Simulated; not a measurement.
## InH3 (model cell, started as ReO3 type): phonon inputs changed

Aim: a phonon run on InH3 (model cell, started as ReO3 type) at the usual settings, then tests of other inputs against it.

Main program and level: unnamed code; DFT PBEsol, scalar-relativistic, plane waves, PAW.

The structure was built from a prototype and need not be the compound's stable phase.

### 1. The structure

The structure is cubic, space group Pm-3m (No. 221). Conventional cell: a = 3.823 Å, b = 3.823 Å, c = 3.823 Å, α = 90.00°, β = 90.00°, γ = 90.00°. Nearest to In lie 6 H at 1.91 Å. Nearest to H lie 2 In at 1.91 Å. Farther neighbours are not listed.

### 2. Zone-centre response

The cell comes from relaxations at this level that are not shown. The zone centre comes first: it holds the modes that light can see, as far as symmetry allows. No field response is asked, since the mesh shows no gap.

input.yaml

```yaml
crystal:
  lattice:
    - [3.8226931498, 0.0, 0.0]
    - [0.0, 3.8226931498, 0.0]
    - [0.0, 0.0, 3.8226931498]
  atoms:
    - { symbol: In, position: [0.0, 0.0, 0.0] }
    - { symbol: H, position: [0.5, 0.0, 0.0] }
    - { symbol: H, position: [0.0, 0.5, 0.0] }
    - { symbol: H, position: [0.0, 0.0, 0.5] }
kpoints:
  mp_grid: { grid: [10, 10, 10] }
hamiltonian:
  xc: pbesol
scf:
  occupations: { method: methfessel_paxton, width: 0.15 }
output:
  eigenvalues: true
phonons:
  method: dfpt
```

Command:

```sh
dft run input.yaml --threads 4 --pin off --max-ram 7168MiB --backend cpu --events-out ev --progress --plain --runs-dir out
```

Numbers of over 12 decimals in the logs are rounded to 6 here.

What it wrote:

```text
zone centre: on kpoints.mp_grid the ground state, and the responses unless they are solved on pairs of k-points, stand on 216 of the mesh's 1000 k-points, reduced under 8 symmetry operations, with k and −k counted as one. Each operation leaves every solved displacement unchanged or reverses it
Engine: dft, aarch64-unknown-linux-gnu
Pseudopotentials: kind: paw
Pseudopotential: In, paw, valence charge 13, recommended cutoff 420 eV (normal), In.paw
Pseudopotential: H, paw, valence charge 1, recommended cutoff 420 eV (normal), H.paw
Functional definition: PBEsol
  exchange = pbesol_x
  correlation = pbesol_c
Crystal: 4 atoms, lattice volume = 55.861 Å³
Basis set: ecut = 420 eV, 1045 PW (Γ), exchange–correlation on 54×54×54 points (8 copies of the dense FFT grid, shifted against one another)
Bands: 12, of which v1, the nominal top of the filled ones, is band 8 counted from 1 (7 counted from 0)
Symmetry: 48 space group operations
k-points: 216 of 1000 (irreducible under 8 space group operations)
Non-local potential: In, projectors of the file, l = 0: 2, l = 1: 2, l = 2: 2, l = 3: 2
Non-local potential: H, projectors of the file, l = 0: 2, l = 1: 1
PAW form: soft (Blöchl's): semilocal exchange-correlation on the pseudo side does not see the compensation charge
PAW frozen core: In, regenerated for the run's functional, and the local potential with it (the file was generated under x = pbe(κ = 0.804, μ = 0.219515), c = pbe(β = 0.066725))
PAW one-centre angular grid: In, 590 points (default); XC on 64 Gauss nodes
PAW one-centre angular grid: H, 110 points (default); XC on 64 Gauss nodes
Initial density: superposition of atomic densities (neutral atoms: chi_scale 0, normalization atom), corrected by the library's trained network
Initial wavefunctions: pseudopotential atomic-orbital guess
Functional: x = pbesol(κ = 0.804, μ = 0.123457), c = pbesol(β = 0.046)
SCF iter   1: F=—  HF=-5571.032211 eV  |F-HF|=—  |Δ(HF+E_count)|=         —  Δρ=8.20e-3  dr2=2.28e-2  ethr=1.77e-3  ⟨swp⟩=5.3  Hψ=15192  notcnv=0
preconditioner: auto → LDOS  [metal: Δε(μ)=0.035 eV  Ē_g=15.846 eV  σ=0.150 eV  W_gap=0.19  n_scr=6 (ndim 8)  ℏωp=19.9 eV  f_vac=0.166  D(μ)=1.10/eV (n_scr^D=6)  β→1.0]
SCF iter   2: F=—  HF=-5571.025978 eV  |F-HF|=—  |Δ(HF+E_count)|=   6.23e-3  S|Δr|=    0.00e0  Δρ=2.95e-3  dr2=3.62e-3  ethr=1.42e-4  ⟨swp⟩=2.8  Hψ=6206  notcnv=0
SCF iter   3: F=—  HF=-5571.025093 eV  |F-HF|=—  |Δ(HF+E_count)|=   8.85e-4  S|Δr|=    0.00e0  Δρ=1.46e-3  dr2=6.69e-4  ethr=2.26e-5  ⟨swp⟩=2.1  Hψ=4241  notcnv=0
SCF iter   4: F=—  HF=-5571.024898 eV  |F-HF|=—  |Δ(HF+E_count)|=   1.95e-4  S|Δr|=    0.00e0  Δρ=2.24e-4  dr2=1.89e-5  ethr=4.18e-6  ⟨swp⟩=2.1  Hψ=3814  notcnv=0
SCF iter   5: F=—  HF=-5571.024895 eV  |F-HF|=—  |Δ(HF+E_count)|=   2.40e-6  S|Δr|=    0.00e0  Δρ=1.01e-5  dr2=3.02e-8  ethr=1.18e-7  ⟨swp⟩=2.0  Hψ=4328  notcnv=0
SCF iter   6: F=—  HF=-5571.024895 eV  |F-HF|=—  |Δ(HF+E_count)|=   6.28e-8  S|Δr|=    0.00e0  Δρ=1.45e-6  dr2=1.40e-9  ethr=1.89e-10  ⟨swp⟩=2.2  Hψ=3439  notcnv=0
SCF iter   7: F=—  HF=-5571.024895 eV  |F-HF|=—  |Δ(HF+E_count)|=  2.68e-10  S|Δr|=    0.00e0  Δρ=2.32e-7  dr2=3.29e-11  ethr=8.75e-12  ⟨swp⟩=2.1  Hψ=4221  notcnv=0
SCF iter   8: F=-5571.024895 eV  HF=-5571.024895 eV  |F-HF|=2.73e-12  |Δ(HF+E_count)|=  5.46e-12  S|Δr|=    0.00e0  Δρ=3.38e-8  dr2=5.57e-13  ethr=1.00e-12  ⟨swp⟩=6.6  Hψ=14209  notcnv=0
SCF 1 converged in 8 iterations: F = -5571.024895 eV  dr2 = 5.57e-13
  greatest PAW one-centre occupation: 0.981 electrons in one spin orbital (limit 2), on the In atom at site 0 (counted from 0), in its partial waves of l = 2
DFPT response loops at Γ: preconditioner auto → none (partly filled bands, converged f_vac=0.154); β = 0.50; Broyden in place of MSR1
SCF converged after 8 iterations
Stability not checked: this state was not tested for a lower state beside it, because cold or Methfessel-Paxton smearing, or corrected tetrahedra, fill the levels in a way that the test cannot read (fill_not_monotonic; see scf.lower_state_search)
Free energy (F): -5571.024895 eV
Harris-Foulkes:  -5571.024895 eV  (|F-HF|=2.73e-12)
Internal energy: -5571.022350 eV  (E = F + TS)
E sigma→0 (E₀):  -5571.024259 eV
Entropy (-TS):   -0.002546 eV (-0.636 meV/atom)
Fermi energy:    2.770667 eV
Step filling:    the computed levels leave a gap of 0.0000 eV = 0.0 smearing widths at the electron count; against every level under it full and every level over it empty, smearing changes F+E_penalty+E_count by -0.915 meV and its σ→0 estimate by -0.278 meV
--- Per-component energies (eV) ---
  E_band       = -119.803306
  E_kinetic    = 282.437769
  E_local      = -1587.279126  (includes V_loc(G=0)·N_el)
  E_nonlocal   = 373.014485
  E_hartree    = 625.525543
  E_xc         = -238.438737
  E_vxc        = -132.493083  (∫ρ·V_xc dr)
  E_paw        = -4086.690034  (= ΣΔE_a)
  E_vpaw       = -306.530901  (= ΣTr[D̂ρ^β])
  E_aug_tail   = -0.003500  (compensation charges beyond the density's cutoff)
  E_ewald      = -939.824652
  E_core_change = 0.235902  (= ΣΔE_core)
  E_smearing   = -0.002546  (= −TS)
  E_closure    = -0.000000  (closes the sum)
  Σ components = -5571.024895   (vs F -5571.024895, Δ=0.00e0)
--- Band table (eV; the first three rows and the last of 216) ---
  k-point 0: bands = [... 4 lower, -11.0805, -5.9820, 3.0276, 3.0276, 6.6592, 6.6592, 6.6592, 10.1416]
  k-point 1: bands = [... 4 lower, -11.0803, -5.8968, 2.3818, 3.0491, 6.7430, 6.7430, 7.0229, 10.6002]
  k-point 2: bands = [... 4 lower, -11.0798, -5.6426, 1.0839, 3.1084, 6.9791, 6.9791, 7.5953, 11.7533]
  k-point 215: bands = [... 4 lower, -11.1514, -0.9590, -0.9590, -0.9590, 0.5628, 8.3130, 8.3130, 8.3130]
--- Phonons (Γ-DFPT): 3 representative perturbations + reference, on 216 of 1000 k-points (Σ response iterations 10) ---
  k mesh reduced under 8 symmetry operations, with k and −k counted as one. Each operation leaves every solved displacement unchanged or reverses it
  ASR residual: 1.451e-5 → 0.000e0 eV/Å²; symmetrization residual: 6.074e-7 eV/Å²
  ASR residual per site (eV/Å²): 1.45e-5 5.91e-6 5.91e-6 5.91e-6
  Γ frequencies (cm⁻¹): 0.00 0.00 0.00 336.83 336.83 336.83 433.58 433.58 433.58 1513.84 1513.84 1513.84
  non-analytic LO–TO correction: not included (Born effective charges unavailable; polar crystals: no LO–TO splitting at Γ)
```

Elapsed: 13 s, on 4 threads of Arm Neoverse V1, shared host; peak memory 0.72 GiB.

This step gave:

- volume per atom: 13.97 Å³
- gap on the k-mesh: 0 eV
- sum-rule residual before enforcement: 1.45e-5 eV/Å²
- point group: m-3m
- highest optical mode at the zone centre (no LO-TO term): 1514 cm⁻¹
- lowest optical zone-centre mode: 336.8 cm⁻¹

Patterns of degenerate modes are one choice out of their space. Modes at Γ, with each element's share of the kinetic energy:

```
mode  frequency (cm⁻¹)  symmetry  In %  H %
   1               0.0  acoustic    97    3
   2               0.0  acoustic    97    3
   3               0.0  acoustic    97    3
   4             336.8       T1u     2   98
   5             336.8       T1u     2   98
   6             336.8       T1u     2   98
   7             433.6       T2u     0  100
   8             433.6       T2u     0  100
   9             433.6       T2u     0  100
  10            1513.8       T1u     0  100
  11            1513.8       T1u     0  100
  12            1513.8       T1u     0  100
```

Displacements in mode 6 (336.8 cm⁻¹), the largest set to 1:
```
In1 -0.02  0.00  0.00
H2   0.34  0.00  0.00
H3   1.00  0.00  0.00
H4   1.00  0.00  0.00
```

Displacements in mode 10 (1513.8 cm⁻¹), the largest set to 1:
```
In1 -0.01  0.00  0.00
H2   1.00  0.00  0.00
H3  -0.18  0.00  0.00
H4  -0.18  0.00  0.00
```

Before it was imposed, the acoustic sum rule was missed by 1.5e-5 eV/Å². Small misses are needed for a sound result but don't prove that mesh and cutoff are converged. The lowest optical mode is real, 337 cm⁻¹.

### 3. Response at finite wavevector

Stability and thermal properties need the whole zone. Linear response on a 2×2×2 q mesh gives force constants as far as a supercell of that size would.

Edit input.yaml of step 2 so:

```diff
@@ -20 +20,8 @@
   method: dfpt
+  qmesh: [2, 2, 2]
+  temperatures: { t_max: 1000, t_step: 50 }
+  qpath:
+    path:
+      - [[0.0, 0.0, 0.0], [0.0, 0.5, 0.0], [0.5, 0.5, 0.0], [0.0, 0.0, 0.0], [0.5, 0.5, 0.5], [0.0, 0.5, 0.0]]
+      - [[0.5, 0.5, 0.5], [0.5, 0.5, 0.0]]
+    npoints: 10
```

What it wrote:

```text
[...]
Crystal: 4 atoms, lattice volume = 55.861 Å³
Basis set: ecut = 420 eV, 1045 PW (Γ), exchange–correlation on 54×54×54 points (8 copies of the dense FFT grid, shifted against one another)
Bands: 12, of which v1, the nominal top of the filled ones, is band 8 counted from 1 (7 counted from 0)
Symmetry: 48 space group operations
k-points: 56 of 1000
[...]
SCF iter   1: F=—  HF=-5571.032215 eV  |F-HF|=—  |Δ(HF+E_count)|=         —  Δρ=8.20e-3  dr2=2.28e-2  ethr=1.77e-3  ⟨swp⟩=5.3  Hψ=3971  notcnv=0
[...]
SCF iter   8: F=-5571.024895 eV  HF=-5571.024895 eV  |F-HF|=9.09e-13  |Δ(HF+E_count)|=  7.28e-12  S|Δr|=    0.00e0  Δρ=3.25e-8  dr2=5.09e-13  ethr=1.00e-12  ⟨swp⟩=6.6  Hψ=3645  notcnv=0
SCF 1 converged in 8 iterations: F = -5571.024895 eV  dr2 = 5.09e-13
[...]
iter 1 solved again at ethr=7.30e-7 eV; its pass at ethr=3.10e-3 eV (dr2=1.17e-4 eV) is discarded
SCF iter   1: F=—  HF=-5571.024895 eV  |F-HF|=—  |Δ(HF+E_count)|=         —  Δρ=1.27e-6  dr2=4.38e-10  ethr=7.30e-7  ⟨swp⟩=2.1  Hψ=5467  notcnv=0
eigensolver tolerance schedule: the retry pair's looser diagonalisation over-reported the residual by 266758.13 of it (diagonalisation noise at an unbounded share of the residual, at the tolerance the schedule requests for it); recorded, not acted on — ethr = c·dr2/N_el stays at c = 1.0e-1
[...]
SCF iter   2: F=—  HF=-5571.024895 eV  |F-HF|=—  |Δ(HF+E_count)|=   6.68e-7  S|Δr|=    0.00e0  Δρ=1.99e-6  dr2=1.24e-9  ethr=2.74e-12  ⟨swp⟩=4.0  Hψ=1701  notcnv=0
[...]
SCF iter   7: F=-5571.024895 eV  HF=-5571.024895 eV  |F-HF|=2.73e-12  |Δ(HF+E_count)|=  2.73e-12  S|Δr|=    0.00e0  Δρ=1.12e-7  dr2=3.53e-12  ethr=1.00e-12  ⟨swp⟩=2.0  Hψ=1341  notcnv=0
SCF 2 converged in 7 iterations: F = -5571.024895 eV  dr2 = 3.53e-12
phonons: the bands overlap, so this run is a metal and interpolates without the dipole-dipole term. If the crystal is really an insulator or semiconductor, its LO-TO splitting is missing
NSCF: frozen V_eff on 56 k-points
[...]
DFPT response loops at q = (0, 0, 0) (fractional): preconditioner auto → none (partly filled bands, converged f_vac=0.154); β = 0.50; Broyden in place of MSR1
[...]
SCF converged after 8 iterations
[...]
Free energy (F): -5571.024895 eV
[...]
Internal energy: -5571.022350 eV  (E = F + TS)
E sigma→0 (E₀):  -5571.024259 eV
Entropy (-TS):   -0.002546 eV (-0.636 meV/atom)
Fermi energy:    2.770667 eV
[...]
--- Band table (eV; the first three rows and the last of 56) ---
  k-point 0: bands = [... 4 lower, -11.0805, -5.9820, 3.0276, 3.0276, 6.6592, 6.6592, 6.6592, 10.1416]
  k-point 1: bands = [... 4 lower, -11.0803, -5.8968, 2.3818, 3.0491, 6.7430, 6.7430, 7.0229, 10.6002]
  k-point 2: bands = [... 4 lower, -11.0798, -5.6426, 1.0839, 3.1084, 6.9791, 6.9791, 7.5953, 11.7533]
  k-point 55: bands = [... 4 lower, -11.1514, -0.9590, -0.9590, -0.9590, 0.5628, 8.3130, 8.3130, 8.3130]
--- Phonons (Γ-DFPT): 3 representative perturbations + reference (Σ response iterations 10) ---
  ASR residual: 1.350e-5 → 0.000e0 eV/Å²; symmetrization residual: 6.015e-7 eV/Å²
  ASR residual per site (eV/Å²): 1.35e-5 5.56e-6 5.56e-6 5.56e-6
[...]
--- Phonons (arbitrary-q DFPT): 4 irreducible q on the 2×2×2 mesh ---
  q = [0.0000, 0.0000, 0.0000] (star 1, of the zone-centre solve; hermiticity 1.51e-7, symmetrization 3.01e-13): -0.00 -0.00 0.00 336.83 336.83 336.83 433.58 433.58 433.58 1513.84 1513.84 1513.84
  q = [0.0000, 0.0000, -0.5000] (star 3, 7 solved perturbations in 1332 linear systems a pass and spin channel, the states on 216 of 1000 k-point pairs; hermiticity 1.06e-7, symmetrization 6.28e-13): 40.97 40.97 160.97 389.94 389.94 460.31 521.74 521.74 612.02 1403.42 1502.41 1502.41
[...]
sum rule: each row above includes the acoustic sum rule's correction from the zone centre's row sums; it moved no ω² by more than (1.22 cm⁻¹)²
  mesh force constants: q→R imaginary residual 2.54e-47; ASR residual 1.350e-5 → 0.000e0 eV/Å²; symmetrization residual 9.770e-15 eV/Å²
  interpolated dispersion: 62 rows × 12 modes
  density of states and harmonic sums: on the 16×16×16 q-mesh, interpolated from the force constants of a 2×2×2 supercell (no non-analytic term)
  largest difference from the sums on the solved wave vectors: F 4.45e-2 eV, S 1.08e-4 and C_V 6.36e-5 eV/K
  zero-point energy: 0.445060 eV/cell   skipped modes (ω ≤ 0): 9, of them read as no rigid motion or as one in doubt: 6 (8.057e-3 modes/cell left out, lowest -57.95 cm⁻¹)   left out of the sums: 7.32e-4 of the cell's modes: C_V's classical limit lies that fraction below 3 k_B per atom; for a crystal, a wire or a layer, F and S can be off by more, and a phonons.interpolated_qmesh denser along its periods is the remedy for the sampling
```

It took 55 s on 4 threads; peak memory 0.66 GiB; 3.5 min of CPU time.

Numbers from this step:

| Property | Result |
| --- | --- |
| sum-rule residual before enforcement | 1.35e-5 eV/Å² |
| lowest frequency on the path | -57.95 cm⁻¹ |
| highest frequency on the path or at a solved wavevector | 1676 cm⁻¹ |
| lowest mode on the q mesh (acoustic modes at Γ apart) | -57.95 cm⁻¹ |

Frequencies (cm⁻¹) solved at each irreducible wavevector; negative means imaginary. Frequencies by wavevector, by row:

```csv
q in reciprocal lattice units,star,mode 1,mode 2,mode 3,mode 4,mode 10,mode 11,mode 12
0 0 0,1,0,0,0,336.8,1514,1514,1514
0 0 -0.5,3,41,41,161,389.9,1403,1502,1502
0 -0.5 -0.5,3,-58,49.5,162.7,162.7,703.9,1490,1581
-0.5 -0.5 -0.5,1,32.1,32.1,32.1,172.7,836.6,836.6,1664
```

Symmetry leaves 4 wavevectors to solve. The lowest mode among them, the acoustic zeros apart, lies at q = (0, -0.5, -0.5) and is imaginary, 58.0i cm⁻¹, so the energy falls along it.

### 4. Test: finite displacements in the unit cell alone

The change under test: finite displacements in the unit cell alone. Against the base run the input also has a cap on SCF iterations.

input.yaml, the sections that differ from step 3:

```yaml
scf:
  occupations: { method: methfessel_paxton, width: 0.15 }
  max_iter: 50
phonons:
  method: fd
# crystal, kpoints, hamiltonian, output: as in step 3
```

What it wrote:

```text
Error: invalid value for `phonons.supercell`: required by the finite-displacement method on a deck with neither qmesh nor qpoints — the diagonal repeat sets the real-space truncation of the force constants; set supercell: [n1, n2, n3], or qmesh: [n1, n2, n3] to solve the wavevectors of that mesh each in its own smallest supercell, or method: dfpt for the supercell-free response
```

Elapsed: 0.03 s, on 4 threads; peak memory 0.03 GiB.

The input was rejected at the start.

The program's message: “Error: invalid value for `phonons.supercell`: required by the finite-displacement method on a deck with neither qmesh nor qpoints — the diagonal repeat sets the real-space truncation of the force cons …”

The fault put into the input: finite displacements without a supercell.

### 5. Test: Gaussian smearing 0.01 eV

The change under test: Gaussian smearing 0.01 eV. Smearing changes how the states near the Fermi level or the gap screen a displacement.

input.yaml, the sections that differ from step 4:

```yaml
scf:
  occupations: { method: gaussian, width: 0.01 }
phonons:
  method: dfpt
  qmesh: [2, 2, 2]
  temperatures: { t_max: 1000, t_step: 50 }
  qpath:
    path:
      - [[0.0, 0.0, 0.0], [0.0, 0.5, 0.0], [0.5, 0.5, 0.0], [0.0, 0.0, 0.0], [0.5, 0.5, 0.5], [0.0, 0.5, 0.0]]
      - [[0.5, 0.5, 0.5], [0.5, 0.5, 0.0]]
    npoints: 10
# crystal, kpoints, hamiltonian, output: as in step 4
```

What it wrote:

```text
[...]
Crystal: 4 atoms, lattice volume = 55.861 Å³
Basis set: ecut = 420 eV, 1045 PW (Γ), exchange–correlation on 54×54×54 points (8 copies of the dense FFT grid, shifted against one another)
Bands: 12, of which v1, the nominal top of the filled ones, is band 8 counted from 1 (7 counted from 0)
Symmetry: 48 space group operations
k-points: 56 of 1000
[...]
SCF iter   1: F=—  HF=-5571.031373 eV  |F-HF|=—  |Δ(HF+E_count)|=         —  Δρ=8.04e-3  dr2=2.18e-2  ethr=1.77e-3  ⟨swp⟩=6.1  Hψ=4185  notcnv=0
[...]
SCF iter   8: F=-5571.024098 eV  HF=-5571.024098 eV  |F-HF|=5.46e-12  |Δ(HF+E_count)|=  2.49e-10  Δρ=1.40e-7  dr2=7.28e-12  ethr=1.00e-12  ⟨swp⟩=5.4  Hψ=3292  notcnv=0
SCF 1 converged in 8 iterations: F = -5571.024098 eV  dr2 = 7.28e-12
[...]
SCF iter   6: F=-5571.024098 eV  HF=-5571.024098 eV  |F-HF|=9.09e-13  |Δ(HF+E_count)|=  1.18e-11  Δρ=7.22e-8  dr2=1.53e-12  ethr=1.00e-12  ⟨swp⟩=2.0  Hψ=1341  notcnv=0
SCF 2 converged in 6 iterations: F = -5571.024098 eV  dr2 = 1.53e-12
[...]
SCF converged after 8 iterations
Free energy (F): -5571.024098 eV
[...]
Internal energy: -5571.023969 eV  (E = F + TS)
E sigma→0 (E₀):  -5571.024034 eV
Entropy (-TS):   -0.000128 eV (-0.032 meV/atom)
Fermi energy:    2.794385 eV
[...]
--- Band table (eV; the first three rows and the last of 56) ---
  k-point 0: bands = [... 4 lower, -11.0845, -5.9819, 3.0290, 3.0290, 6.6585, 6.6585, 6.6585, 10.1414]
  k-point 1: bands = [... 4 lower, -11.0843, -5.8967, 2.3829, 3.0506, 6.7423, 6.7423, 7.0226, 10.6001]
  k-point 2: bands = [... 4 lower, -11.0837, -5.6426, 1.0848, 3.1099, 6.9784, 6.9784, 7.5953, 11.7536]
  k-point 55: bands = [... 4 lower, -11.1551, -0.9579, -0.9579, -0.9579, 0.5609, 8.3131, 8.3131, 8.3131]
[...]
ASR residual: 7.967e-5 → 0.000e0 eV/Å²; symmetrization residual: 5.720e-7 eV/Å²
  ASR residual per site (eV/Å²): 7.97e-5 4.40e-5 4.40e-5 4.40e-5
[...]
--- Phonons (arbitrary-q DFPT): 4 irreducible q on the 2×2×2 mesh ---
[...]
interpolated dispersion: 62 rows × 12 modes
[...]
```

Elapsed: 54 s, on 4 threads; peak memory 0.67 GiB.

This step gave:

| Item | Value |
| --- | --- |
| sum-rule residual before enforcement | 7.97e-5 eV/Å² |
| lowest frequency on the path | -75.75 cm⁻¹ |
| highest frequency on the path or at a solved wavevector | 1673 cm⁻¹ |
| highest optical mode at the zone centre (no LO-TO term) | 1513 cm⁻¹ |
| lowest optical zone-centre mode | 333.7 cm⁻¹ |
| lowest mode on the q mesh (acoustic modes at Γ apart) | -75.75 cm⁻¹ |

Frequencies (cm⁻¹) solved at each irreducible wavevector; negative means imaginary. Frequencies by wavevector, by row:

```csv
q in reciprocal lattice units,star,mode 1,mode 2,mode 3,mode 4,mode 10,mode 11,mode 12
0 0 0,1,0,0,0,333.7,1513,1513,1513
0 0 -0.5,3,41,41,161,391.6,1416,1502,1502
0 -0.5 -0.5,3,-75.8,49.2,158.6,158.6,881.1,1491,1568
-0.5 -0.5 -0.5,1,-22.2,-22.2,-22.2,172.9,997.2,997.2,1673
```

Patterns of degenerate modes are one choice out of their space. The modes at Γ (shares of kinetic energy by element, %):

```
mode  frequency (cm⁻¹)  symmetry  In %  H %
   1               0.0  acoustic    97    3
   2               0.0  acoustic    97    3
   3               0.0  acoustic    97    3
   4             333.7       T1u     2   98
   5             333.7       T1u     2   98
   6             333.7       T1u     2   98
   7             435.2       T2u     0  100
   8             435.2       T2u     0  100
   9             435.2       T2u     0  100
  10            1513.3       T1u     0  100
  11            1513.3       T1u     0  100
  12            1513.3       T1u     0  100
```

With Gaussian smearing 0.01 eV the modes on the same q mesh, paired by rank, move by up to 177.2 cm⁻¹.

[end of part 1 of 2]

[Logs are printed without paths, hosts, clocks, repeated set-up lines and the standing remarks that a program may print on its own settings, such as how far it seeks lower states.]

[Hosts, paths, dates, database ids (printed as entryN), source tags and the programs' standing remarks are cut or masked in the printed files.]
